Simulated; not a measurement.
# Scatterers in a linear Sb chain, part 2 of 5

Wanted: T(E), conductance and thermopower of the chain with each of a few defects.

DFT LDA, plane waves, PAW; relaxation of a chain's period (the session's first sound run).

So far. Step 2 (Relaxation of atoms and period): The cell's length comes to 2.654 Å with no moment.

### Step 3. Bands of the perfect wire

This step: DFT LDA, plane waves, PAW; channels and complex bands of a perfect chain.

At the relaxed period the Bloch states of the perfect chain are found at each energy: those that move forward count the open channels, and those that decay describe how a disturbance dies away inside the wire itself. An energy step of 0.035 eV is under the 0.039 eV that the program asks for its thermal average at 300 K.

Input file input.yaml:

```yaml
crystal:
  lattice:
    - [7.5, 0.0, 0.0]
    - [0.0, 7.5, 0.0]
    - [0.0, 0.0, 2.6541898471]
  atoms:
    - { symbol: Sb, position: [0.5, 0.5, 0.0] }
kpoints:
  mp_grid: { grid: [1, 1, 31] }
scf:
  occupations: { method: fermi_dirac, width: 0.05 }
hamiltonian:
  xc: lda
output:
  transmission:
    e_range: [-2, 2]
    de: 0.035
    kmesh: [1, 1]
    reduced_basis: true
    leads: [[0, 0]]
```

The run is started by

```bash
$ dft run input.yaml --threads 4 --pin off --max-ram 8192MiB --backend cpu --events-out ev --progress --plain --runs-dir out
```

Numbers of over 12 decimals in the logs are rounded to 6 here.

What it wrote:

```text
[...]
Crystal: 1 atoms, lattice volume = 149.298 Å³
Basis set: ecut = 420 eV, 3009 PW (Γ)
Bands: 12, of which v1, the nominal top of the filled ones, is band 8 counted from 1 (7 counted from 0)
Symmetry: 16 space group operations
[...]
k-points: 16 of 31
[...]
SCF iter   1: F=—  HF=-6334.337163 eV  |F-HF|=—  |Δ(HF+E_count)|=         —  Δρ=3.88e-3  dr2=2.00e-2  ethr=1.77e-3  ⟨swp⟩=6.2  Hψ=1382  notcnv=0
[...]
SCF iter   6: F=-6334.330837 eV  HF=-6334.330837 eV  |F-HF|=4.28e-9  |Δ(HF+E_count)|=   1.43e-7  Δρ=2.39e-6  dr2=1.75e-8  ethr=6.67e-10  ⟨swp⟩=5.2  Hψ=785  notcnv=0
SCF 1 converged in 6 iterations: F = -6334.330837 eV  dr2 = 1.75e-8
[...]
transmission: 4 of 24 steps passed
transmission: 8 of 24 steps passed
[...]
transmission: 24 of 24 steps passed
SCF converged after 6 iterations
Free energy (F): -6334.330837 eV
[...]
Internal energy: -6334.318871 eV  (E = F + TS)
E sigma→0 (E₀):  -6334.324854 eV
Entropy (-TS):   -0.011966 eV (-11.966 meV/atom)
Fermi energy:    -2.095793 eV
[...]
--- Band table (eV; the first three rows and the last of 16) ---
  k-point 0: bands = [... 4 lower, -30.6904, -12.8522, -3.9766, -3.9766, 1.2566, 2.6404, 3.7372, 4.6235]
  k-point 1: bands = [... 4 lower, -30.6928, -12.8298, -3.9521, -3.9521, 1.2778, 2.6621, 3.7584, 4.6460]
  k-point 2: bands = [... 4 lower, -30.7001, -12.7625, -3.8788, -3.8788, 1.3413, 2.7271, 3.8220, 4.7135]
  k-point 15: bands = [... 4 lower, -30.5608, -7.7363, -6.3792, 0.0450, 0.0450, 4.2798, 4.2798, 6.1262]
--- Transmission ---
  basis      : 497 plane waves across, 4 finite elements along
  points     : 1, standing for a mesh of 1 x 1
  filling    : by the input's occupations and mesh, since the crystals that have channels conduct as metals do. If one of these is a semiconductor, that mesh has misplaced its level
  energies   : 115 from -2.000000 to 1.990000 eV about the Fermi level, 0.035000 eV apart; the leads are filled to 0.000000 eV, and channels, transmission and decay are at -0.005000 eV
  crystal 0  : Sb1, at the sites [0, 0], period 2.6542 Å: whole cells are its period
    offset         : up to 0.0000 Å between an atom of the period and one for which it stands
    filled         : 34.7 meV over the level at which it is neutral
    channels       : 3.000000e0 a spin
    conductance    : 4.1323e14 S/m² at 300 K; may be off by some 0.0 % by where its bands' edges are placed, 0.0 % from the distance to neutral
```

Wall time 11 s (4 threads of Intel Xeon Platinum 8375C at 2.90GHz (Ice Lake), shared host); peak memory 0.58 GiB; 38 s of CPU time.

Numbers from this step:

- channels at the energy nearest the Fermi level, one spin: 3
- conductance of the lead as this run defines it: 3.000 G₀
- band gap: 0 eV

Open channels of the lead, one spin against energy, zero at the Fermi level:

```csv
energy (eV),"open channels of the lead, one spin"
-2.00,1
-1.90,1
-1.79,3
-1.69,3
-1.58,3
-1.48,3
-1.37,3
-1.23,3
-1.12,3
-1.02,3
-0.92,3
-0.81,3
-0.70,3
-0.60,3
-0.49,3
-0.39,3
-0.28,3
-0.18,3
-0.07,3
-0.01,3
0.07,3
0.17,3
0.28,3
0.38,3
0.48,3
0.59,3
0.69,3
0.80,3
0.91,3
1.01,3
1.11,3
1.22,3
1.36,3
1.47,3
1.57,3
1.68,3
1.78,3
1.89,3
1.99,3
```

The slowest values at each energy, most degenerate partners merged, listed up to 1.5 1/Å. Table of Im kz of the slowest decaying states by energy, zero at the Fermi level:

```csv
energy (eV),decay 1 (Å⁻¹),decay 2 (Å⁻¹),decay 3 (Å⁻¹),decay 4 (Å⁻¹)
-2.000,0.168,1.20,1.35,1.46
-1.790,1.18,1.32,1.45,1.45
-1.615,1.16,1.31,1.43,1.43
-1.405,1.14,1.28,1.41,1.41
-1.195,1.11,1.26,1.39,1.40
-0.985,1.08,1.24,1.37,1.38
-0.810,1.06,1.22,1.35,1.36
-0.600,1.04,1.20,1.33,1.35
-0.390,1.01,1.17,1.31,1.33
-0.215,0.984,1.15,1.29,1.31
-0.005,0.954,1.13,1.27,1.29
0.205,0.924,1.10,1.24,1.27
0.415,0.893,1.08,1.22,1.25
0.590,0.866,1.06,1.20,1.24
0.800,0.832,1.03,1.18,1.21
1.010,0.797,1.00,1.15,1.19
1.185,0.767,0.977,1.13,1.18
1.395,0.729,0.948,1.11,1.15
1.605,0.689,0.917,1.08,1.13
1.815,0.646,0.886,1.05,1.11
```

By hand: the program gives 4.1323 × 10^14 S/m² over the cell's cross-section of 56.25 Å² = 5.625 × 10^-19 m², so one cell conducts 2.324 × 10^-4 S. Divided by G0 = 2e²/h = 7.748 × 10^-5 S this is 3.00 G0, a resistance of 4.30 kΩ.

At the computed energy nearest the Fermi level there are 3 channels a spin, and the thermal average gives 3.00 G₀.

### Step 4. Relaxing the junction, 12 atoms

This step: DFT LDA, plane waves, PAW; relaxation of a junction in a chain, ends held.

System of this step: linear Sb chain, one Sb replaced by C. The cell holds 12 atoms: 11 Sb and 1 C. Its edges and angles: a = 7.500 Å, b = 7.500 Å, c = 30.716 Å, α = 90.0°, β = 90.0°, γ = 90.0°. Regions: held atoms, 7 atoms (7 Sb); free atoms, 5 atoms (4 Sb and 1 C). Vacuum lies along a and b. The structure's axis is c.

5 atoms at the defect are free to relax, while 7 stay where the perfect chain has them, so that the ends still repeat as a lead.

Input file input.yaml:

```yaml
crystal:
  lattice:
    - [7.5, 0.0, 0.0]
    - [0.0, 7.5, 0.0]
    - [0.0, 0.0, 30.7162781646]
  atoms:
    - { symbol: Sb, position: [0.5, 0.5, 0.0] }
    - { symbol: Sb, position: [0.5, 0.5, 0.086409878] }
    - { symbol: Sb, position: [0.5, 0.5, 0.172819756] }
    - { symbol: Sb, position: [0.5, 0.5, 0.259229634] }
    - { symbol: Sb, position: [0.5, 0.5, 0.345639512] }
    - { symbol: Sb, position: [0.5, 0.5, 0.43204939] }
    - { symbol: C, position: [0.5, 0.5, 0.5] }
    - { symbol: Sb, position: [0.5, 0.5, 0.56795061] }
    - { symbol: Sb, position: [0.5, 0.5, 0.654360488] }
    - { symbol: Sb, position: [0.5, 0.5, 0.740770366] }
    - { symbol: Sb, position: [0.5, 0.5, 0.827180244] }
    - { symbol: Sb, position: [0.5, 0.5, 0.913590122] }
kpoints:
  mp_grid: { grid: [1, 1, 2] }
scf:
  occupations: { method: fermi_dirac, width: 0.05 }
hamiltonian:
  xc: lda
relax:
  constraints: [{ sites: [0, 1, 2, 3, 9, 10, 11] }]
  f_tol: 0.03
  max_steps: 40
```

What it wrote:

```text
[...]
Crystal: 12 atoms, lattice volume = 1727.791 Å³
Basis set: ecut = 420 eV, 33807 PW (Γ)
Bands: 102, of which v1, the nominal top of the filled ones, is band 85 counted from 1 (84 counted from 0)
Symmetry: 16 space group operations
[...]
k-points: 2
[...]
SCF iter   1: F=—  HF=-69916.411096 eV  |F-HF|=—  |Δ(HF+E_count)|=         —  Δρ=4.23e-3  dr2=4.27e-1  ethr=1.77e-3  ⟨swp⟩=7.0  Hψ=761  notcnv=0  defer=2
[...]
SCF iter   6: F=-69916.349289 eV  HF=-69916.349296 eV  |F-HF|=6.44e-6  |Δ(HF+E_count)|=   2.72e-5  Δρ=1.32e-5  dr2=9.56e-6  ethr=1.33e-8  ⟨swp⟩=4.0  Hψ=819  notcnv=0
SCF 1 converged in 6 iterations: F = -69916.349289 eV  dr2 = 9.56e-6
[...]
relax step   1: F+E_penalty+E_count = -69916.34928931 eV  Δ(F+E_penalty+E_count) = +0.000e0 eV  max|allowed force component| = 2.913e0 eV/Å  Δτ_max = 0.0000 Å  (6 SCF iters, dr2 threshold 2.25e-5 eV, accepted)
[...]
SCF iter   5: F=-69916.846485 eV  HF=-69916.846513 eV  |F-HF|=2.83e-5  |Δ(HF+E_count)|=   8.73e-5  Δρ=3.68e-5  dr2=4.47e-5  ethr=5.92e-8  ⟨swp⟩=4.0  Hψ=823  notcnv=0
SCF 2 converged in 5 iterations: F = -69916.846485 eV  dr2 = 4.47e-5
[...]
relax step   2: F+E_penalty+E_count = -69916.84648477 eV  Δ(F+E_penalty+E_count) = -4.972e-1 eV  max|allowed force component| = 2.075e-1 eV/Å  Δτ_max = 0.1584 Å  (5 SCF iters, dr2 threshold 1.00e-4 eV, accepted)
SCF iter   1: F=—  HF=-69916.855451 eV  |F-HF|=—  |Δ(HF+E_count)|=         —  Δρ=5.89e-4  dr2=1.55e-2  ethr=2.24e-4  ⟨swp⟩=3.0  Hψ=343  notcnv=0  defer=10
[...]
SCF iter   5: F=-69916.852987 eV  HF=-69916.852989 eV  |F-HF|=1.99e-6  |Δ(HF+E_count)|=   1.04e-6  Δρ=5.91e-6  dr2=2.64e-6  ethr=1.59e-9  ⟨swp⟩=3.0  Hψ=700  notcnv=0
SCF 3 converged in 5 iterations: F = -69916.852987 eV  dr2 = 2.64e-6
[...]
relax step   3: F+E_penalty+E_count = -69916.85298681 eV  Δ(F+E_penalty+E_count) = -6.502e-3 eV  max|allowed force component| = 5.331e-2 eV/Å  Δτ_max = 0.0319 Å  (5 SCF iters, dr2 threshold 2.69e-6 eV, accepted)
SCF iter   1: F=—  HF=-69916.853600 eV  |F-HF|=—  |Δ(HF+E_count)|=         —  Δρ=1.10e-4  dr2=4.69e-4  ethr=2.81e-6  ⟨swp⟩=2.0  Hψ=336  notcnv=0  defer=10
[...]
SCF iter   5: F=-69916.853297 eV  HF=-69916.853297 eV  |F-HF|=1.77e-8  |Δ(HF+E_count)|=   1.18e-8  Δρ=8.68e-7  dr2=3.42e-8  ethr=5.92e-11  ⟨swp⟩=5.0  Hψ=668  notcnv=0
SCF 4 converged in 5 iterations: F = -69916.853297 eV  dr2 = 3.42e-8
relax step   4: F+E_penalty+E_count = -69916.85329685 eV  Δ(F+E_penalty+E_count) = -3.100e-4 eV  max|allowed force component| = 2.934e-3 eV/Å  Δτ_max = 0.0055 Å  (5 SCF iters, accepted)
SCF converged after 5 iterations
Free energy (F): -69916.853297 eV
[...]
Internal energy: -69916.741401 eV  (E = F + TS)
E sigma→0 (E₀):  -69916.797349 eV
Entropy (-TS):   -0.111896 eV (-9.325 meV/atom)
Fermi energy:    -2.125656 eV
[...]
--- Forces (eV/Å), atoms counted from 1 ---
  atom   1  Sb     0.00000000     0.00000000     0.00000000
  atom   2  Sb     0.00000000     0.00000000    -0.49951856
  atom   3  Sb     0.00000000     0.00000000     0.50149322
  atom   4  Sb     0.00000000     0.00000000    -0.16239275
  atom   5  Sb     0.00000000     0.00000000    -0.00293392
  atom   6  Sb     0.00000000     0.00000000     0.00137457
  atom   7  C     -0.00000000     0.00000000     0.00000000
  atom   8  Sb     0.00000000     0.00000000    -0.00137457
  atom   9  Sb     0.00000000     0.00000000     0.00293392
  atom  10  Sb     0.00000000     0.00000000     0.16239275
  atom  11  Sb     0.00000000     0.00000000    -0.50149322
  atom  12  Sb     0.00000000     0.00000000     0.49951856
  max |Σ_I F_I| component: 2.04e-25 eV/Å
--- Relaxed structure (4 steps of the walk, 4 accepted, 0 SCFs on fresh bases) ---
  F+E_penalty+E_count = -69916.85329685 eV   max|allowed force component| = 2.934e-3 eV/Å
  atoms:
    - { symbol: Sb, position: [0.5, 0.5, 0.0] }
    - { symbol: Sb, position: [0.5, 0.5, 0.086410] }
    - { symbol: Sb, position: [0.5, 0.5, 0.172820] }
    - { symbol: Sb, position: [0.5, 0.5, 0.259229634] }
    - { symbol: Sb, position: [0.5, 0.5, 0.344131] }
    - { symbol: Sb, position: [0.5, 0.5, 0.436911] }
    - { symbol: C, position: [0.5, 0.5, 0.500000] }
    - { symbol: Sb, position: [0.5, 0.5, 0.563089] }
    - { symbol: Sb, position: [0.5, 0.5, 0.655869] }
    - { symbol: Sb, position: [0.5, 0.5, 0.740770366] }
    - { symbol: Sb, position: [0.5, 0.5, 0.827180] }
    - { symbol: Sb, position: [0.5, 0.5, 0.913590] }
```

It took 16 s on 4 threads; peak memory 2 GiB.

Relaxation path:

```csv
step,energy less that of the first step (eV),largest force component (eV/Å)
1,0.0000,2.9126
2,-0.4972,0.2075
3,-0.5037,0.0533
4,-0.5040,0.0029
```

The run keeps the 16 symmetry operations that it works with, so distortions that break them were not tested.

The atoms that moved most (Å):

```csv
atom,dx,dy,dz,length
Sb8,0.000,0.000,-0.149,0.149
Sb6,0.000,0.000,0.149,0.149
Sb9,0.000,0.000,0.046,0.046
Sb5,0.000,0.000,-0.046,0.046
```

Numbers from this step:

* energy at zero smearing: -69916.7973 eV

The largest force component on a free atom ends at 0.003 eV/Å, under the limit of 0.03. C ends nearest to Sb at 1.94 Å and Sb at 1.94 Å.

(Continued in part 3 of 5.)

[Logs are printed without paths, hosts, clocks, repeated set-up lines and the standing remarks that a program may print on its own settings, such as how far it seeks lower states.]

[Hosts, paths, dates, database ids (printed as entryN), source tags and the programs' standing remarks are cut or masked in the printed files.]
